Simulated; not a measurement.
# Simulated STM of Cr monolayer on Ir(100), started antiferromagnetic, part 5 of 5

What would an STM show on Cr monolayer on Ir(100), started antiferromagnetic at several biases?

Plane-wave DFT, PBE, built-in PAW (the session's first sound run).

So far, work function, upper face (eV): step 2 (relaxing the slab, PBE) 4.44; step 3 (band densities for the images, PBE) 4.44; step 4 (another functional: hamiltonian.xc = "r2scan") 4.37; step 5 (another functional: hamiltonian.xc = "lda") 4.74.

### 7. A changed input

Level of this step: plane-wave DFT, PBE, built-in PAW; Tersoff-Hamann images.

An input spoilt on purpose, to show how the run answers: it repeats the earlier run that gave the images with efield.amplitude to 1.5, and scf.max_iter set to 75; its output block differs too.

File input.yaml:

```yaml
crystal:
  lattice:
    - [3.84, 0.0, 0.0]
    - [0.0, 3.84, 0.0]
    - [0.0, 0.0, 24.6636595745]
  atoms:
    - { symbol: Ir, position: [0.0, 0.0, 0.3446366089] }
    - { symbol: Ir, position: [0.5, 0.5, 0.3446366089] }
    - { symbol: Ir, position: [0.0, 0.5, 0.4224839371] }
    - { symbol: Ir, position: [0.5, 0.0, 0.4224839371] }
    - { symbol: Ir, position: [0.0, 0.0, 0.5005245886] }
    - { symbol: Ir, position: [0.5, 0.5, 0.5005245884] }
    - { symbol: Ir, position: [0.0, 0.5, 0.5815043366] }
    - { symbol: Ir, position: [0.5, 0.0, 0.5815043366] }
    - { symbol: Cr, position: [0.0, 0.0, 0.65323807], spin: 3.0 }
    - { symbol: Cr, position: [0.5, 0.5, 0.6532380712], spin: -3.0 }
magnetization:
  spin_polarized: true
kpoints:
  mp_grid: { grid: [16, 16, 1] }
hamiltonian:
  xc: pbe
scf:
  occupations: { method: fermi_dirac, width: 0.05 }
  convergence: { dr2_threshold: 1.0e-09 }
  n_extra_bands: 22
  max_iter: 75
efield:
  axis: 3
  dipole_correction: true
  ramp_position: 0.97
  ramp_width: 0.06
  amplitude: 1.5
output:
  band_densities: [{ e_range: [-0.4, 0] }, { e_range: [0, 0.4] }]
  write_potential: true
  write_density: true
  volumetric_format: npy
```

Command:

```sh
dft run input.yaml --threads 4 --pin off --max-ram 12288MiB --backend cpu --events-out ev --progress --plain --runs-dir out
```

Numbers of over 12 decimals in the logs are rounded to 6 here.

Output:

```text
[...]
Crystal: 10 atoms, lattice volume = 363.680 Å³
Basis set: ecut = 420 eV, 7139 PW (Γ)
Bands: 104, of which v1, the nominal top of the filled ones, is band 82 counted from 1 (81 counted from 0)
Symmetry: 8 space group operations
k-points: 45 of 256
[...]
Starting moments: Σ|m| = 6 μB on 2 of 10 sites
[...]
SCF iter   1: F=—  HF=-102239.629154 eV  |F-HF|=—  |Δ(HF+E_count)|=         —  Δρ=3.61e-2 (↑3.61e-2 ↓3.61e-2)  dr2=1.03e2  dr2_m=6.64e-1  M=0.000 μB ∫|m|=4.417 μB  β_m=0.30  ethr=3.10e-3  p=1.642 e·Å  D=8.17e-1 V/Å  ΔV_dip=-20.15 eV  dr2_dipole=1.28e1  V_vac-E_F(+/−)=14.64/5.41 eV  ⟨swp⟩=9.6  Hψ=48805  notcnv=0  defer=208
[...]
SCF iter  15: F=-102234.060819 eV  HF=-102234.060819 eV  |F-HF|=6.84e-10  |Δ(HF+E_count)|=  8.15e-10  Δρ=1.66e-7 (↑1.65e-7 ↓1.66e-7)  dr2=4.91e-10  dr2_m=7.01e-11  M=0.000 μB ∫|m|=6.434 μB  ethr=1.00e-12  p=1.460 e·Å  D=7.26e-1 V/Å  ΔV_dip=-17.91 eV  dr2_dipole=9.86e-11  V_vac-E_F(+/−)=12.41/1.46 eV  ⟨swp⟩=13.4  Hψ=43826  notcnv=0
WARN: efield: at this solve's end the planar-averaged density reaches 1.04e-4 e/Å³ inside the ramp window [0.9295, 0.1618] (bound 1e-5 e/Å³); the window's nearer edge stands 4.51 Å from this solve's nearest atom along the axis. Its free energy, forces, stress, dipole, levels and responses can be off, and this figure does not tell by how much. The cell may have no vacuum along `efield.axis`. A short vacuum, a low `basis.ecutwfc` or `basis.ecutrho_ratio` and negative occupations (`scf.occupations.method`) can put density there. See the manual's quickstart, § The vacuum guard
SCF 1 converged in 15 iterations: F = -102234.060819 eV  dr2 = 4.91e-10
[...]
SCF converged after 15 iterations
Magnetization: 0.0000 μB (82.0000 up, 82.0000 down)
Absolute magnetization: 6.4554 μB (∫|ρ↑−ρ↓|, with the PAW one-centre terms)
[...]
Per-site moments (μB) at R_I (Å): [(-0.039347, 1.120057), (0.039347, 1.120057), (-5.124539075152669e-8, 1.120057), (-5.124539099467355e-8, 1.120057), (0.062751, 1.120057), (-0.062751, 1.120057), (-3.902713055517404e-7, 1.076975), (-3.902713057976093e-7, 1.076975), (2.716502, 1.076975), (-2.716500, 1.076975)]
Free energy (F): -102234.060819 eV
[...]
Internal energy: -102233.974047 eV  (E = F + TS)
E sigma→0 (E₀):  -102234.017433 eV
Entropy (-TS):   -0.086772 eV (-8.677 meV/atom)
Fermi energy:    6.169154 eV
Dipole field:    D = 0.726362 V/Å  (p = 1.459861 e·Å, saw-weighted, corrected)
Work function:   not extracted (applied field tilts the vacuum); planar V_es + V_field profile in the machine report
[...]
Vacuum region:   at the solve's end the planar-averaged density reaches 1.04e-4 e/Å³ inside the ramp window [0.9295, 0.1618] (bound 1e-5 e/Å³)
[...]
--- Band table (eV; the first three rows and the last of 90) ---
  k-point 0 ↑: bands = [... 78 lower, 6.5870, 6.5870, 6.6129, 6.6258, 6.9445, 7.1740, 7.1740, 7.1784, ... 18 higher]
  k-point 1 ↑: bands = [... 78 lower, 6.5377, 6.5682, 6.5798, 6.7190, 6.9104, 7.1305, 7.1456, 7.2470, ... 18 higher]
  k-point 2 ↑: bands = [... 78 lower, 6.3365, 6.4828, 6.5032, 6.5909, 6.8168, 6.8370, 7.0305, 7.2093, ... 18 higher]
  k-point 44 ↓: bands = [... 78 lower, 5.7801, 5.7801, 6.3403, 6.3782, 6.3782, 6.6025, 6.8619, 6.8619, ... 18 higher]
--- Band densities, each state counted as filled ---
  window                                       electrons  max residual (eV)  cut levels
  e_range: [-0.4, 0]                 2.417969 + 2.417969             3.2e-6           0
  e_range: [0, 0.4]                  2.152344 + 2.152344             1.6e-5           0
```

It took 2.3 min on 4 threads of Intel Xeon Platinum 8375C at 2.90GHz (Ice Lake), shared host; peak memory 3.6 GiB; 8.5 min of CPU time.

```tsv
quantity	this run	earlier run	difference
dipole along the normal (e·Å)	1.460	0.08553	1.4
decay constant at -0.4 V (Å⁻¹)	1.531	1.131	0.40
corrugation at -0.4 V, setpoint from 3 Å (Å)	0.05874	0.08655	-0.028
corrugation at -0.4 V, setpoint from 3 Å, polarised tip (Å)	0.08540	0.1164	-0.031
decay constant at +0.4 V (Å⁻¹)	1.482	1.070	0.41
corrugation at +0.4 V, setpoint from 3 Å (Å)	0.02096	0.01473	0.0062
```

The applied field differs between the two, so the dipoles differ in any case.

Besides the dipole, what moves beyond 0.01 in its unit (for the dipole 0.5 % and 5e-5 e·Å, for corrugations under 0.1 Å a tenth of their size): decay constant at +0.4 V (+0.412 Å⁻¹), decay constant at -0.4 V (+0.401 Å⁻¹), corrugation at -0.4 V, setpoint from 3 Å (-0.0278 Å), corrugation at -0.4 V, setpoint from 3 Å, polarised tip (-0.031 Å) and corrugation at +0.4 V, setpoint from 3 Å (+0.00623 Å).

In so strong a field the program warns of density in the ramp of the sawtooth; these numbers are not the system's.

### 8. Outcome

```
work function                                                          : 4.44 eV
filled states, sample bias -0.05 V, setpoint the mean density at 3 Å   : corrugation 0.040 Å, highest over Ir
filled states, sample bias -0.05 V, setpoint the mean density at 4.5 Å : corrugation 0.0082 Å, too flat to name a site
filled states, sample bias -0.4 V, setpoint the mean density at 3 Å    : corrugation 0.087 Å, highest over Ir
filled states, sample bias -0.4 V, setpoint the mean density at 4.5 Å  : corrugation 0.024 Å, highest over Ir
filled states, sample bias -1.2 V, setpoint the mean density at 3 Å    : corrugation 0.021 Å, highest over Ir
filled states, sample bias -1.2 V, setpoint the mean density at 4.5 Å  : corrugation 0.012 Å, highest over Ir
empty states, sample bias +0.05 V, setpoint the mean density at 3 Å    : corrugation 0.030 Å, highest 1.3 Å off the nearest upper atom (Cr)
empty states, sample bias +0.05 V, setpoint the mean density at 4.5 Å  : corrugation 0.0051 Å, too flat to name a site
empty states, sample bias +0.4 V, setpoint the mean density at 3 Å     : corrugation 0.015 Å, highest 1.3 Å off the nearest upper atom (Cr)
empty states, sample bias +0.4 V, setpoint the mean density at 4.5 Å   : corrugation 0.0015 Å, too flat to name a site
empty states, sample bias +1.2 V, setpoint the mean density at 3 Å     : corrugation 0.093 Å, highest over Cr
empty states, sample bias +1.2 V, setpoint the mean density at 4.5 Å   : corrugation 0.023 Å, highest over Cr
```

The bright spots lie over Ir in the filled states and over a site between the upper atoms or, by bias and height, over Cr in the empty states, with corrugations from 0.0015 to 0.093 Å. Between 3 and 5 Å the density falls as exp(−2κz) with κ from 1.02 to 1.16 Å⁻¹, so the current drops by a factor of 7.7 to 10 per ångström. A spin-polarised tip changes the corrugation; over all biases run the largest change is from 0.015 to 0.16 Å. Atoms of opposite moment, alike to a plain tip, then look different. Windows of 0.1 eV or less hold few states of the mesh, so their images are sensitive to sampling. The Tersoff-Hamann model takes an s-wave tip and leaves out forces between tip and sample. The in-plane cell was held at the value typed in, not relaxed. The magnetic order is the one reached from the typed start; other orders were not compared. Spin-orbit coupling is left out, which matters for the bands of elements this heavy.

[Logs are printed without paths, hosts, clocks, repeated set-up lines and the standing remarks that a program may print on its own settings, such as how far it seeks lower states.]

[Hosts, paths, dates, database ids (printed as entryN), source tags and the programs' standing remarks are cut or masked in the printed files.]
